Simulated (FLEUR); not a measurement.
# Magnetic state of NiAgO2 from several starts

Aim: find out whether NiAgO2 carries moments, and which collinear order costs least.

Program: FLEUR MaX-R8.1. Level of theory: PBEsol; all-electron FLAPW, Dirac cores, scalar-relativistic bands. Results are calculated unless marked as measured.

## (1) Set-up

It takes space group P6_3/mmc (No. 194, hexagonal). Conventional cell: a = 2.999 Å, b = 2.999 Å, c = 12.315 Å, α = 90.00°, β = 90.00°, γ = 120.00°. Ni has 6 O at 2.00 Å nearest. Nearest to Ag lie 2 O at 2.07 Å. Nearest to O lie 3 Ni at 2.00 Å and 1 Ag at 2.07 Å. Farther neighbours and most contacts between anions are not listed.

As a file:

```xyz
8
Lattice="2.9992 0.0000 0.0000 -1.4996 2.5974 0.0000 0.0000 0.0000 12.3151" Properties=species:S:1:pos:R:3 pbc="T T T"
Ni    0.0000    0.0000    6.1576
Ni    0.0000    0.0000    0.0000
Ag    1.4996    0.8658    9.2363
Ag    0.0000    1.7316    3.0788
O     0.0000    1.7316    5.1485
O     1.4996    0.8658   11.3061
O     1.4996    0.8658    7.1666
O     0.0000    1.7316    1.0091
```

The cell comes from a database of computed structures and need not be the stable phase.

## (2) Order 1, typed as ferro ++

The parallel start comes first: it shows whether parallel moments hold.

inpgen writes inp.xml from crystal.txt; cutoffs, mixing, functional, smearing and local orbitals are then set in the file. The k list default-1 (kpts.xml, not shown) is a Γ-centred 8×8×2 mesh; where the ranks do not divide the number of points, some are split in two of half the weight.

inp.xml reads:

```
<?xml version="1.0" encoding="UTF-8" standalone="no"?>
<fleurInput fleurInputVersion="0.39">
   <comment>
      NiAgO2
   </comment>
   <calculationSetup>
      <cutoffs Kmax="4.4" Gmax="13.2" GmaxXC="13.2" numbands="0"/>
      <scfLoop itmax="130" minDistance="0.00002" maxIterBroyd="15" imix="Anderson" alpha="0.05" precondParam="0.0" spinf="2.0" sdNocoIR="T"/>
      <coreElectrons ctail="T" frcor="F" kcrel="0" coretail_lmax="0"/>
      <xcFunctional name="PBEs" relativisticCorrections="F"/>
      <magnetism jspins="2"/>
      <soc l_soc="F" theta="0.0" phi="0.0" spav="F"/>
      <expertModes spex="0" secvar="F"/>
      <geometryOptimization l_f="F" forcealpha="1.0" forcemix="BFGS" epsdisp="0.00001" epsforce="0.00001"/>
      <ldaU l_linMix="F" mixParam="0.05" spinf="1.0"/>
   </calculationSetup>
   <cell>
      <bzIntegration valenceElectrons="94.0" mode="hist" fermiSmearingEnergy="0.00293995">
         <kPointListSelection listName="default-1"/>
         <xi:include xmlns:xi="http://www.w3.org/2001/XInclude" href="kpts.xml"> </xi:include>
      </bzIntegration>
      <xi:include xmlns:xi="http://www.w3.org/2001/XInclude" href="sym.xml"> </xi:include>
      <bulkLattice scale="1.0">
         <bravaisMatrix>
            <row-1>    5.6675966244299536    -0.0000000000377945     0.0000000000000000</row-1>
            <row-2>   -2.8337983121771821     4.9082826551853973     0.0000000000000000</row-2>
            <row-3>    0.0000000000000000     0.0000000000000000    23.2722172196668247</row-3>
         </bravaisMatrix>
      </bulkLattice>
   </cell>
   <atomSpecies>
      <species name="Nickel (Ni2.001" element="Ni" atomicNumber="28">
         <mtSphere radius="2.36" gridPoints="781" logIncrement="0.016"/>
         <atomicCutoffs lmax="8" lnonsphr="6"/>
         <electronConfig flipSpins="F">
            <coreConfig>(1s1/2) (2s1/2) (2p1/2) (2p3/2)</coreConfig>
            <valenceConfig>(3s1/2) (3p1/2) (3p3/2) (4s1/2) (3d3/2) (3d5/2)</valenceConfig>
            <stateOccupation state="(3d3/2)" spinUp="2.0" spinDown="1.2"/>
            <stateOccupation state="(3d5/2)" spinUp="3.0" spinDown="1.8"/>
         </electronConfig>
         <energyParameters s="4" p="4" d="3" f="4"/>
         <lo type="SCLO" l="0" n="3" eDeriv="0"/>
         <lo type="SCLO" l="1" n="3" eDeriv="0"/>
      </species>
      <species name="Silver (Ag)" element="Ag" atomicNumber="47">
         <mtSphere radius="2.48" gridPoints="819" logIncrement="0.016"/>
         <atomicCutoffs lmax="10" lnonsphr="8"/>
         <electronConfig flipSpins="F">
            <coreConfig>(1s1/2) (2s1/2) (2p1/2) (2p3/2) (3s1/2) (3p1/2) (3p3/2) (4s1/2) (3d3/2) (3d5/2)</coreConfig>
            <valenceConfig>(4p1/2) (4p3/2) (5s1/2) (4d3/2) (4d5/2)</valenceConfig>
            <stateOccupation state="(5s1/2)" spinUp="0.500000" spinDown="0.500000"/>
         </electronConfig>
         <energyParameters s="5" p="5" d="4" f="4"/>
         <lo type="SCLO" l="1" n="4" eDeriv="0"/>
      </species>
      <species name="Oxygen (O)" element="O" atomicNumber="8">
         <mtSphere radius="1.33" gridPoints="441" logIncrement="0.024"/>
         <atomicCutoffs lmax="6" lnonsphr="4"/>
         <electronConfig flipSpins="F">
            <coreConfig>(1s1/2)</coreConfig>
            <valenceConfig>(2s1/2) (2p1/2) (2p3/2)</valenceConfig>
            <stateOccupation state="(2p1/2)" spinUp="0.666667" spinDown="0.666667"/>
            <stateOccupation state="(2p3/2)" spinUp="1.333333" spinDown="1.333333"/>
         </electronConfig>
         <energyParameters s="2" p="2" d="3" f="4"/>
      </species>
   </atomSpecies>
   <atomGroups>
      <atomGroup species="Nickel (Ni2.001">
         <relPos label="                   1">.0000000000 .0000000000 1.000/2.000</relPos>
         <relPos label="                   2">.0000000000 .0000000000 .0000000000</relPos>
         <force calculate="T" relaxXYZ="TTT"/>
      </atomGroup>
      <atomGroup species="Silver (Ag)">
         <relPos label="                   3">-1.000/3.000 1.000/3.000 -1.000/4.000</relPos>
         <relPos label="                   4">1.000/3.000 -1.000/3.000 1.000/4.000</relPos>
         <force calculate="T" relaxXYZ="TTT"/>
      </atomGroup>
      <atomGroup species="Oxygen (O)">
         <relPos label="                   5">1.000/3.000 -1.000/3.000 .4180620000</relPos>
         <relPos label="                   6">-1.000/3.000 1.000/3.000 -.0819380000</relPos>
         <relPos label="                   7">-1.000/3.000 1.000/3.000 -.4180620000</relPos>
         <relPos label="                   8">1.000/3.000 -1.000/3.000 .0819380000</relPos>
         <force calculate="T" relaxXYZ="TTT"/>
      </atomGroup>
   </atomGroups>
   <output dos="F" band="F" slice="F">
      <bandDOS minEnergy="-.5*Htr" maxEnergy="0.5*Htr" sigma="0.015" storeEVData="T"/>
      <plotting iplot="0" polar="F">
         <plot TwoD="T" vec1="  1.0  0.0  0.0" vec2="  0.0  1.0  0.0" vec3="  0.0  0.0  1.0" zero="  0.0  0.0  0.0" file="plot"/>
      </plotting>
      <moessbauerParams electricFieldGradient="F" isomerShift="F" coreHyperfine="F" valenceHyperfine="F"/>
   </output>
</fleurInput>
```

crystal.txt reads:

```
NiAgO2
&input film=F cartesian=F /
2.99916297428  -0.00000000002  0.00000000000
-1.49958148712  2.59735132583  0.00000000000
0.00000000000  0.00000000000  12.31512700000
1.8897261246
1.0 1.0 1.0

8
28 0.00000000000  0.00000000000  0.50000000000 : 2.001
28 0.00000000000  0.00000000000  0.00000000000 : 2.001
47 0.66666666667  0.33333333333  0.75000000000
47 0.33333333333  0.66666666667  0.25000000000
8 0.33333333333  0.66666666667  0.41806200000
8 0.66666666667  0.33333333333  0.91806200000
8 0.66666666667  0.33333333333  0.58193800000
8 0.33333333333  0.66666666667  0.08193800000

&kpt div1=8 div2=8 div3=2 gamma=T /
```

Run with:

```bash
OMP_NUM_THREADS=1 inpgen -f crystal.txt > inpgen.log  # inp.xml is then edited as shown
OMP_NUM_THREADS=1 mpirun -n 4 fleur_MPI > fleur.log
```

The program printed:

```text
Welcome to FLEUR        (www.flapw.de)
      MaX-Release 8.1          (www.max-centre.eu)

 ========== k-point set info ==========
 Selected k-point list: default-1
 k-point list type: mesh
 8 x 8 x 2
 Number of k points: 20

 ------------Calculation Setup---------------------------
 Number of MPI-tasks      :            4
 Number of PE/node        :            4
 Number of OMP-threads    :            1
 k-points in parallel     :            4
 pe's per k-point         :            1
 No of k-point loops      :            5
 Eigenvalue solver        :       lapack
 Number of basis functions:          996
 Approximate size of matrices (H+S) per k-point:         0.015 GB
 --------------------------------------------------------
 Iteration:     1   Distance:      52.58253544 me/bohr^3
 Iteration:     2   Distance:      29.81375164 me/bohr^3
 Iteration:     3   Distance:      25.67751750 me/bohr^3
 Iteration:     4   Distance:      24.73484997 me/bohr^3
 Iteration:     5   Distance:      18.85081280 me/bohr^3
 Iteration:     6   Distance:      17.64853318 me/bohr^3
 Iteration:     7   Distance:      13.32513204 me/bohr^3
 Iteration:     8   Distance:       4.24183570 me/bohr^3
 Iteration:     9   Distance:       3.44403184 me/bohr^3
 Iteration:    10   Distance:       2.90411685 me/bohr^3
[... 15 iterations left out ...]
 Iteration:    26   Distance:       0.00462363 me/bohr^3
 Iteration:    27   Distance:       0.00069063 me/bohr^3
 Iteration:    28   Distance:       0.00131067 me/bohr^3
 Iteration:    29   Distance:       0.00028124 me/bohr^3
 Iteration:    30   Distance:       0.00028659 me/bohr^3
 Iteration:    31   Distance:       0.00028540 me/bohr^3
 Iteration:    32   Distance:       0.00014617 me/bohr^3
 Iteration:    33   Distance:       0.00012382 me/bohr^3
 Iteration:    34   Distance:       0.00004208 me/bohr^3
 Iteration:    35   Distance:       0.00001762 me/bohr^3

 ********************************************************************
 Run finished successfully
 Stop message:
   all done
 ********************************************************************

--- out.xml (last complete iteration) ---
<iteration numberForCurrentRun="   35" overallNumber="   35">
         [... left out ...]
         <bandgap value="0.0327688586" units="eV"/>
         <sumValenceSingleParticleEnergies value="-57.3633421922" units="Htr"/>
         <FermiEnergy value="0.2504756325" units="Htr"/>
         <valenceDensity>
            <mtCharges spin="1">
               <mtCharge atomType="1" total="8.9699218" s="1.1935049" p="3.2519694" d="4.4455241" f="0.0557288"/>
               <mtCharge atomType="2" total="7.8565954" s="0.1872868" p="3.1204925" d="4.5137746" f="0.0245789"/>
               <mtCharge atomType="3" total="2.0989856" s="0.6708619" p="1.4245039" d="0.0031625" f="0.0003911"/>
            </mtCharges>
            <mtCharges spin="2">
               <mtCharge atomType="1" total="8.2641709" s="1.1933618" p="3.2495632" d="3.7445404" f="0.0548901"/>
               <mtCharge atomType="2" total="7.8497017" s="0.1821735" p="3.1123136" d="4.5210363" f="0.0238861"/>
               <mtCharge atomType="3" total="2.0365000" s="0.6595467" p="1.3735711" d="0.0029665" f="0.0003556"/>
            </mtCharges>
            <spinDependentCharge spin="1" total="47.8832115" interstitial="5.8342349" mtSpheres="42.0489766"/>
            <spinDependentCharge spin="2" total="46.1167885" interstitial="5.7430435" mtSpheres="40.3737450"/>
            <totalCharge value="94.0000000000"/>
         </valenceDensity>
         [... left out ...]
         <allElectronCharges>
            <spinDependentCharge spin="1" total="91.8832115" interstitial="5.8350194" mtSpheres="86.0481921"/>
            <spinDependentCharge spin="2" total="90.1167884" interstitial="5.7438270" mtSpheres="84.3729614"/>
            <totalCharge value="181.9999999738"/>
         </allElectronCharges>
         <magneticMomentsInMTSpheres units="muBohr">
            <globalMagMoment atomType="1" vec="0.00000   0.00000   0.70575"/>
            <localMagMoment atomType="1" vec="0.00000   0.00000   0.70575"/>
            <globalMagMoment atomType="2" vec="0.00000   0.00000   0.00689"/>
            <localMagMoment atomType="2" vec="0.00000   0.00000   0.00689"/>
            <globalMagMoment atomType="3" vec="0.00000   0.00000   0.06249"/>
            <localMagMoment atomType="3" vec="0.00000   0.00000   0.06249"/>
         </magneticMomentsInMTSpheres>
         <moessbauerParams unitsHFF="kG" unitsIS="e/bohr^3" unitsEFG="Htr/bohr^2">
         </moessbauerParams>
         <totalEnergy value="   -13968.5671406725" units="Htr">
            <sumOfEigenvalues value="    -8259.2308057699">
               <coreElectrons value="-8201.8674635778"/>
               <valenceElectrons value="-57.3633421922"/>
            </sumOfEigenvalues>
            <densityCoulombPotentialIntegral value="-22174.0566542784"/>
            <densityEffectivePotentialIntegral value="-22766.1701755868"/>
            <chargeDenXCDenIntegral value="-451.2030467673"/>
            <FockExchangeEnergyValence value="0.0000000000"/>
            <FockExchangeEnergyCore value="0.0000000000"/>
            <atomTypeDependentContributions atomType="1">
               <electronNucleiInteractionDifferentMTs value="3648.5811221468"/>
               <MadelungTerm value="-16.7969364540"/>
            </atomTypeDependentContributions>
            <atomTypeDependentContributions atomType="2">
               <electronNucleiInteractionDifferentMTs value="12871.2030265809"/>
               <MadelungTerm value="-37.3571667996"/>
            </atomTypeDependentContributions>
            <atomTypeDependentContributions atomType="3">
               <electronNucleiInteractionDifferentMTs value="339.9050145427"/>
               <MadelungTerm value="-23.4318700588"/>
            </atomTypeDependentContributions>
            <tkbTimesEntropy value="0.0036036471"/>
            <freeEnergy value="-13968.5707443196"/>
            <extrapolationTo0K value="-13968.5689424960"/>
         </totalEnergy>
         <densityConvergence units="me/bohr^3">
            <chargeDensity spin="1" distance="0.0000116963"/>
            <chargeDensity spin="2" distance="0.0000116992"/>
            <overallChargeDensity distance="0.0000153935"/>
            <spinDensity distance="0.0000176179"/>
         </densityConvergence>
      </iteration>
```

Elapsed: 3.8 min, on 4 MPI ranks of Intel Xeon Platinum 8259CL at 2.50GHz (Skylake/Cascade Lake), shared host; peak memory 0.46 GiB.

Spin moment in the muffin-tin sphere by atom:

| atom | spin moment in the muffin-tin sphere (μB) |
| --- | --- |
| Ni1 | 0.706 |
| Ni2 | 0.706 |
| Ag3 | 0.007 |
| Ag4 | 0.007 |
| O5 | 0.062 |
| O6 | 0.062 |
| O7 | 0.062 |
| O8 | 0.062 |

Read from the output:

| Property | Result |
| --- | --- |
| free energy | -380104.1738 eV |
| program's band gap on this mesh (in a metal only a level spacing) | 0.03277 eV |
| magnetization | 1.766 μB |
| final state | ferromagnetic |

After 35 cycles the largest moment stands at 0.706 μB.

(Part 1 of 2 ends here.)

[Logs and program files are shortened in this print: banners, set-up blocks, solver, clock and traceback lines can be left out without a mark of their own.]

[Logs are printed without paths, hosts, clocks, repeated set-up lines and the standing remarks that a program may print on its own settings, such as how far it seeks lower states.]

[Hosts, paths, dates, database ids (printed as entryN), source tags and the programs' standing remarks are cut or masked in the printed files.]

[Where a cell is said to come from a database of computed structures, the database is the Materials Project.]
